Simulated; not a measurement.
# Zn(0001) / 3 layers Pt(111) / Zn(0001): conductance against the smearing width

A convergence study of Zn(0001) / 3 layers Pt(111) / Zn(0001) over the smearing width.

Main program and level: unnamed code; plane-wave DFT, PBE, PAW files; ballistic transport by layer matching (Landauer), zero bias.

**1. Set-up**

The cell holds 11 atoms: 8 Zn and 3 Pt. Cell: a = 2.665 Å, b = 2.665 Å, c = 27.143 Å, α = 90.0°, β = 90.0°, γ = 120.0°. It derives from Zn and Pt. Regions: lead, 8 atoms (8 Zn); films, 3 atoms (3 Pt). The structure is stacked along c, and the current runs across the ab planes.

**2. Rung 1**

This rung of a ladder sets the smearing width to 0.4 eV, coarser than advised. Energies from -0.27 to 0.27 eV in steps of 0.036 eV cover the slope of the Fermi function at 300 K, so the program can form a conductance.

File input.yaml:

```yaml
crystal:
  lattice:
    - [2.6648, 0.0, 0.0]
    - [-1.3324, 2.307784496, 0.0]
    - [0.0, 0.0, 27.1430709815]
  atoms:
    - { symbol: Zn, position: [0.3333333333, 0.6666666667, 0.0455613516] }
    - { symbol: Zn, position: [0.6666666667, 0.3333333333, 0.1366840547] }
    - { symbol: Zn, position: [0.3333333333, 0.6666666667, 0.2278067579] }
    - { symbol: Zn, position: [0.6666666667, 0.3333333333, 0.3189294611] }
    - { symbol: Pt, position: [0.0, 0.0, 0.4096605418] }
    - { symbol: Pt, position: [0.3333333333, 0.6666666667, 0.5] }
    - { symbol: Pt, position: [0.6666666667, 0.3333333333, 0.5903394582] }
    - { symbol: Zn, position: [0.3333333333, 0.6666666667, 0.6810705389] }
    - { symbol: Zn, position: [0.6666666667, 0.3333333333, 0.7721932421] }
    - { symbol: Zn, position: [0.3333333333, 0.6666666667, 0.8633159453] }
    - { symbol: Zn, position: [0.6666666667, 0.3333333333, 0.9544386484] }
kpoints:
  mp_grid: { grid: [13, 13, 1] }
hamiltonian:
  xc: pbe
scf:
  occupations: { method: fermi_dirac, width: 0.4 }
output:
  transmission:
    leads: [[0, 2]]
    kmesh: [20, 20]
    e_range: [-0.27, 0.27]
    de: 0.036
```

The run is started by

```
> dft run input.yaml --threads 4 --pin off --max-ram 8192MiB --backend cpu --events-out ev --progress --plain --runs-dir out
```

Numbers of over 12 decimals in the logs are rounded to 6 here.

Log:

```text
band count auto-derived: 99 (N_el = 150.0; filled up to band 75; 90 by the electrons, moments and atoms)
Engine: dft, aarch64-unknown-linux-gnu
Pseudopotentials: kind: paw
Pseudopotential: Zn, paw, valence charge 12, recommended cutoff 420 eV (normal), Zn.paw
Pseudopotential: Pt, paw, valence charge 18, recommended cutoff 420 eV (normal), Pt.paw
Functional definition: PBE
  parameter kappa = 0.804
  parameter beta = 0.066725
  exchange = pbe_x(kappa = kappa, mu = beta*pi^2/3)
  correlation = pbe_c(beta = beta)
Crystal: 11 atoms, lattice volume = 166.924 Å³
Basis set: ecut = 420 eV, 3313 PW (Γ)
Bands: 99, of which v1, the nominal top of the filled ones, is band 75 counted from 1 (74 counted from 0)
Symmetry: 6 space group operations
Space group: P3m1 (ITA 156), of the structure as read, at distance tolerance 5.5e-5 Å
k-points: 21 of 169 (time reversal used)
Non-local potential: Zn, projectors of the file, l = 0: 2, l = 1: 2, l = 2: 3, l = 3: 1
Non-local potential: Pt, projectors of the file, l = 0: 3, l = 1: 2, l = 2: 2, l = 3: 1
PAW form: soft (Blöchl's): semilocal exchange-correlation on the pseudo side does not see the compensation charge
PAW one-centre angular grid: Zn, 590 points (default); XC on 64 Gauss nodes
PAW one-centre angular grid: Pt, 590 points (default); XC on 64 Gauss nodes
Initial density: superposition of atomic densities (neutral atoms: chi_scale 0, normalization atom), corrected by the library's trained network
Initial wavefunctions: pseudopotential atomic-orbital guess
Functional: x = pbe(κ = 0.804, μ = 0.219515), c = pbe(β = 0.066725)
SCF iter   1: F=—  HF=-64122.795953 eV  |F-HF|=—  |Δ(HF+E_count)|=         —  Δρ=7.26e-3  dr2=1.48e0  ethr=1.77e-3  ⟨swp⟩=8.2  Hψ=8769  notcnv=0  defer=17
preconditioner: auto → Kerker (q_TF=auto, 2.680 Å⁻¹)  [metal: Δε(μ)=0.009 eV  Ē_g=12.564 eV  σ=0.400 eV  W_gap=0.01  n_scr=22 (ndim 8)  ℏωp=32.3 eV  f_vac=0.000  D(μ)=4.90/eV (n_scr^D=18)]
SCF iter   2: F=—  HF=-64122.781403 eV  |F-HF|=—  |Δ(HF+E_count)|=   1.46e-2  Δρ=3.82e-3  dr2=6.90e-1  ethr=9.87e-4  ⟨swp⟩=1.0  Hψ=2395  notcnv=0  defer=17
SCF iter   3: F=—  HF=-64122.771306 eV  |F-HF|=—  |Δ(HF+E_count)|=   1.01e-2  Δρ=2.04e-3  dr2=7.26e-2  ethr=4.60e-4  ⟨swp⟩=1.0  Hψ=2047  notcnv=0  defer=17
SCF iter   4: F=—  HF=-64122.768365 eV  |F-HF|=—  |Δ(HF+E_count)|=   2.94e-3  Δρ=8.68e-4  dr2=8.37e-3  ethr=4.84e-5  ⟨swp⟩=1.2  Hψ=2130  notcnv=0  defer=17
SCF iter   5: F=—  HF=-64122.767701 eV  |F-HF|=—  |Δ(HF+E_count)|=   6.64e-4  Δρ=2.25e-4  dr2=8.68e-4  ethr=5.58e-6  ⟨swp⟩=2.0  Hψ=2705  notcnv=0  defer=17
SCF iter   6: F=—  HF=-64122.767695 eV  |F-HF|=—  |Δ(HF+E_count)|=   5.68e-6  Δρ=7.12e-5  dr2=2.77e-5  ethr=5.79e-7  ⟨swp⟩=1.0  Hψ=2047  notcnv=0  defer=17
SCF iter   7: F=—  HF=-64122.767706 eV  |F-HF|=—  |Δ(HF+E_count)|=   1.12e-5  Δρ=4.75e-5  dr2=8.03e-6  ethr=1.85e-8  ⟨swp⟩=2.0  Hψ=2972  notcnv=0  defer=16
SCF iter   8: F=—  HF=-64122.767705 eV  |F-HF|=—  |Δ(HF+E_count)|=   1.38e-6  Δρ=2.01e-5  dr2=2.90e-6  ethr=5.35e-9  ⟨swp⟩=2.0  Hψ=2956  notcnv=0  defer=16
SCF iter   9: F=—  HF=-64122.767705 eV  |F-HF|=—  |Δ(HF+E_count)|=   2.73e-7  Δρ=4.61e-6  dr2=3.60e-7  ethr=1.94e-9  ⟨swp⟩=2.1  Hψ=2661  notcnv=0  defer=16
SCF iter  10: F=-64122.767705 eV  HF=-64122.767705 eV  |F-HF|=3.60e-8  |Δ(HF+E_count)|=   1.38e-8  Δρ=1.25e-6  dr2=3.77e-8  ethr=6.67e-11  ⟨swp⟩=6.4  Hψ=5855  notcnv=0
SCF 1 converged in 10 iterations: F = -64122.767705 eV  dr2 = 3.77e-8
  greatest PAW one-centre occupation: 1.000 electrons in one spin orbital (limit 2), on the Pt atom at site 5 (counted from 0), in its partial waves of l = 0
transmission: 171 of 1672 steps passed
transmission: 335 of 1672 steps passed
[...]
transmission: 1672 of 1672 steps passed
SCF converged after 10 iterations
Free energy (F): -64122.767705 eV
Harris-Foulkes:  -64122.767705 eV  (|F-HF|=3.60e-8)
Internal energy: -64120.229496 eV  (E = F + TS)
E sigma→0 (E₀):  -64121.498601 eV
Entropy (-TS):   -2.538208 eV (-230.746 meV/atom)
Fermi energy:    14.379313 eV
--- Per-component energies (eV) ---
  E_band       = -161.044515
  E_kinetic    = 2965.819816
  E_local      = -28882.686952  (includes V_loc(G=0)·N_el)
  E_nonlocal   = 5485.208091
  E_hartree    = 12802.011104
  E_xc         = -1888.620021
  E_vxc        = -1331.581158  (∫ρ·V_xc dr)
  E_paw        = -42961.837719  (= ΣΔE_a)
  E_vpaw       = -4001.840902  (= ΣTr[D̂ρ^β])
  E_aug_tail   = -0.002409  (compensation charges beyond the density's cutoff)
  E_ewald      = -11640.121405
  E_smearing   = -2.538208  (= −TS)
  E_closure    = -0.000000  (closes the sum)
  Σ components = -64122.767705   (vs F -64122.767705, Δ=0.00e0)
--- Band table (eV; the first three rows and the last of 21) ---
  k-point 0: bands = [... 71 lower, 10.9972, 12.8437, 13.0086, 13.0086, 13.4034, 13.4034, 13.9340, 13.9340, ... 20 higher]
  k-point 1: bands = [... 71 lower, 10.9358, 12.6278, 12.8700, 12.9077, 13.3029, 13.3726, 13.9311, 14.2314, ... 20 higher]
  k-point 2: bands = [... 71 lower, 11.4543, 12.2619, 12.6822, 12.8452, 13.2718, 13.3480, 13.9105, 14.7879, ... 20 higher]
  k-point 20: bands = [... 71 lower, 15.0635, 15.1909, 15.4491, 15.4990, 15.6141, 15.7343, 16.1648, 16.4970, ... 20 higher]
--- Transmission ---
  basis      : 55 plane waves across, 38 finite elements along
  points     : 44, standing for a mesh of 20 x 20
  filling    : by the input's occupations and mesh, since the crystals that have channels conduct as metals do. If one of these is a semiconductor, that mesh has misplaced its level
  energies   : 16 from -0.270000 to 0.270000 eV about the Fermi level, 0.036000 eV apart; the leads are filled to 0.000000 eV, and channels, transmission and decay are at 0.018000 eV
  crystal 0  : Zn2, at the sites [0, 2], period 4.9467 Å, over 19.79 Å; its Hamiltonian steps by up to 53.4 meV: too much for a lead, lay more layers or, if its atoms are ordered, name the step of that order
    offset         : up to 0.0000 Å between an atom of the period and one for which it stands
    filled         : 16.1 meV under the level at which it is neutral
    channels       : 7.525000e-1 a spin
    conductance    : 9.0679e14 S/m² at 300 K; may be off by some 0.0 % by where its bands' edges are placed, 16.6 % from the k-mesh, 0.4 % from the distance to neutral
    slowest decay  : 0.0366 /Å at (0.3500, 0.0500)
  junction   : crystal 0 to crystal 0, 0.70 to 22.89 Å
    transmission   : 3.276386e-1 a spin
    conductance    : 4.1769e14 S/m² at 300 K (4.1925e14 on every other point, 4.1760e14 on every other energy)
    error estimate : 0.0 % from the energy spacing and 0.0 % from band edges of the leads and from resonances (wavevectors taken as independent; lower de), 10.5 % from the k-mesh, 15.8 % from the steps of its leads' Hamiltonians or their offsets (lay more layers), 0.4 % from the distance to neutral
    resistance     : 1.2913e-3 Ω µm² beyond half of each lead's own
```

It took 27 s on 4 threads of Arm Neoverse V1, shared host; peak memory 0.76 GiB; 1.7 min of CPU time.

The run finished; it serves as a test, and its numbers are not taken as the result.

**3. Rung 2**

This rung of a ladder sets the smearing width to 0.2 eV, coarser than advised.

Changes to input.yaml since step 2:

```diff
@@ -22,3 +22,3 @@
 scf:
-  occupations: { method: fermi_dirac, width: 0.4 }
+  occupations: { method: fermi_dirac, width: 0.2 }
 output:
```

Log:

```text
[...]
Crystal: 11 atoms, lattice volume = 166.924 Å³
Basis set: ecut = 420 eV, 3313 PW (Γ)
Bands: 93, of which v1, the nominal top of the filled ones, is band 75 counted from 1 (74 counted from 0)
Symmetry: 6 space group operations
[...]
k-points: 21 of 169 (time reversal used)
[...]
SCF iter   1: F=—  HF=-64121.825218 eV  |F-HF|=—  |Δ(HF+E_count)|=         —  Δρ=5.61e-3  dr2=2.96e-1  ethr=1.77e-3  ⟨swp⟩=7.0  Hψ=7647  notcnv=0  defer=34
[...]
SCF iter  10: F=-64121.811380 eV  HF=-64121.811380 eV  |F-HF|=8.90e-8  |Δ(HF+E_count)|=   1.19e-9  Δρ=1.94e-6  dr2=8.93e-8  ethr=6.67e-11  ⟨swp⟩=8.4  Hψ=7412  notcnv=0
SCF 1 converged in 10 iterations: F = -64121.811380 eV  dr2 = 8.93e-8
[...]
transmission: 171 of 1672 steps passed
transmission: 335 of 1672 steps passed
[...]
transmission: 1672 of 1672 steps passed
SCF converged after 10 iterations
Free energy (F): -64121.811380 eV
[...]
Internal energy: -64121.172566 eV  (E = F + TS)
E sigma→0 (E₀):  -64121.491973 eV
Entropy (-TS):   -0.638813 eV (-58.074 meV/atom)
Fermi energy:    14.346981 eV
[...]
--- Band table (eV; the first three rows and the last of 21) ---
  k-point 0: bands = [... 71 lower, 11.0476, 12.8401, 13.1106, 13.1106, 13.4907, 13.4907, 13.9708, 14.0344, ... 14 higher]
  k-point 1: bands = [... 71 lower, 10.9879, 12.6480, 12.9544, 13.0088, 13.3690, 13.4599, 14.0318, 14.2487, ... 14 higher]
  k-point 2: bands = [... 71 lower, 11.5098, 12.3212, 12.7805, 12.8835, 13.3587, 13.3971, 14.0112, 14.8034, ... 14 higher]
  k-point 20: bands = [... 71 lower, 15.0377, 15.1549, 15.4147, 15.4778, 15.5964, 15.7060, 16.1385, 16.4716, ... 14 higher]
--- Transmission ---
  basis      : 55 plane waves across, 38 finite elements along
  points     : 44, standing for a mesh of 20 x 20
[...]
filled         : 9.1 meV under the level at which it is neutral
    channels       : 7.525000e-1 a spin
[...]
slowest decay  : 0.0377 /Å at (0.3500, 0.0500)
  junction   : crystal 0 to crystal 0, 0.70 to 22.89 Å
    transmission   : 3.534580e-1 a spin
[...]
resistance     : 1.0808e-3 Ω µm² beyond half of each lead's own
```

Run time: 26 s. Hardware: 4 threads; peak memory 0.73 GiB; 99 s of CPU time.

The run finished; it serves as a test, and its numbers are not taken as the result.

**4. Rung 3**

This rung of a ladder sets the smearing width to 0.1 eV.

Changes to input.yaml since step 3:

```diff
@@ -22,3 +22,3 @@
 scf:
-  occupations: { method: fermi_dirac, width: 0.2 }
+  occupations: { method: fermi_dirac, width: 0.1 }
 output:
```

Log:

```text
[...]
Crystal: 11 atoms, lattice volume = 166.924 Å³
Basis set: ecut = 420 eV, 3313 PW (Γ)
Bands: 90, of which v1, the nominal top of the filled ones, is band 75 counted from 1 (74 counted from 0)
Symmetry: 6 space group operations
[...]
k-points: 21 of 169 (time reversal used)
[...]
SCF iter   1: F=—  HF=-64121.589197 eV  |F-HF|=—  |Δ(HF+E_count)|=         —  Δρ=6.44e-3  dr2=3.24e-1  ethr=1.77e-3  ⟨swp⟩=6.6  Hψ=7224  notcnv=0  defer=25
[...]
SCF iter  11: F=-64121.573140 eV  HF=-64121.573140 eV  |F-HF|=1.65e-8  |Δ(HF+E_count)|=   1.24e-9  Δρ=1.04e-6  dr2=1.66e-8  ethr=6.67e-11  ⟨swp⟩=8.7  Hψ=6259  notcnv=0
SCF 1 converged in 11 iterations: F = -64121.573140 eV  dr2 = 1.66e-8
[...]
transmission: 171 of 1672 steps passed
transmission: 335 of 1672 steps passed
[...]
transmission: 1672 of 1672 steps passed
SCF converged after 11 iterations
Free energy (F): -64121.573140 eV
[...]
Internal energy: -64121.416449 eV  (E = F + TS)
E sigma→0 (E₀):  -64121.494794 eV
Entropy (-TS):   -0.156691 eV (-14.245 meV/atom)
Fermi energy:    14.345707 eV
[...]
--- Band table (eV; the first three rows and the last of 21) ---
  k-point 0: bands = [... 71 lower, 11.0665, 12.8402, 13.1495, 13.1495, 13.5194, 13.5194, 13.9688, 14.0731, ... 11 higher]
  k-point 1: bands = [... 71 lower, 11.0048, 12.6535, 12.9888, 13.0472, 13.3909, 13.4885, 14.0706, 14.2550, ... 11 higher]
  k-point 2: bands = [... 71 lower, 11.5247, 12.3407, 12.8174, 12.9004, 13.3869, 13.4148, 14.0501, 14.8104, ... 11 higher]
  k-point 20: bands = [... 71 lower, 15.0288, 15.1433, 15.4034, 15.4711, 15.5908, 15.6972, 16.1304, 16.4633, ... 11 higher]
--- Transmission ---
  basis      : 55 plane waves across, 38 finite elements along
  points     : 44, standing for a mesh of 20 x 20
[...]
filled         : 3.8 meV over the level at which it is neutral
    channels       : 6.925000e-1 a spin
[...]
slowest decay  : 0.0378 /Å at (0.3500, 0.2000)
  junction   : crystal 0 to crystal 0, 0.70 to 22.89 Å
    transmission   : 3.666407e-1 a spin
[...]
resistance     : 9.8889e-4 Ω µm² beyond half of each lead's own
```

Wall time 26 s (4 threads); peak memory 0.72 GiB.

This step gave:

| Item | Value |
| --- | --- |
| free energy | -64121.5731 eV |
| energy at zero smearing | -64121.4948 eV |
| Fermi energy | 14.35 eV |
| cell area | 6.150 Å² |
| step of the lead's potential | 34.9 meV |
| ballistic conductance of the lead | 9.02e14 S/m² |
| estimated errors of the lead's conductance | 0, 16.4, 0.2 % (band edges, k-mesh, distance from neutral) |
| lead conductance per cell | 0.7156 G₀ |
| conductance of the junction | 4.77e14 S/m² |
| junction conductance per cell | 0.3784 G₀ |
| estimated errors of the junction's conductance | 0.2, 0, 12.7, 16.1, 0.5 % (energy step, band edges, k-mesh, leads' steps, distance from neutral) |
| area resistance that the stack adds (contact term taken off, spin by spin) | 0.9889 fΩ m² |

Per spin. Table of transmission, zone mean by energy, zero at the Fermi level:

```csv
energy (eV),"transmission, zone mean"
-0.270,0.452
-0.234,0.450
-0.198,0.443
-0.162,0.444
-0.126,0.442
-0.090,0.427
-0.054,0.406
-0.018,0.385
0.018,0.367
0.054,0.354
0.090,0.347
0.126,0.344
0.162,0.345
0.198,0.348
0.234,0.356
0.270,0.374
```

The lead's potential steps by 35 meV from period to period, which the log calls too much for a lead. The program estimates the junction's conductance to 13 % from the k-mesh, 0.5 % from the leads' distance from neutral and 16 % from their steps.

(Part 1 of 2 ends here.)

[Logs are printed without paths, hosts, clocks, repeated set-up lines and the standing remarks that a program may print on its own settings, such as how far it seeks lower states.]

[Hosts, paths, dates, database ids (printed as entryN), source tags and the programs' standing remarks are cut or masked in the printed files.]
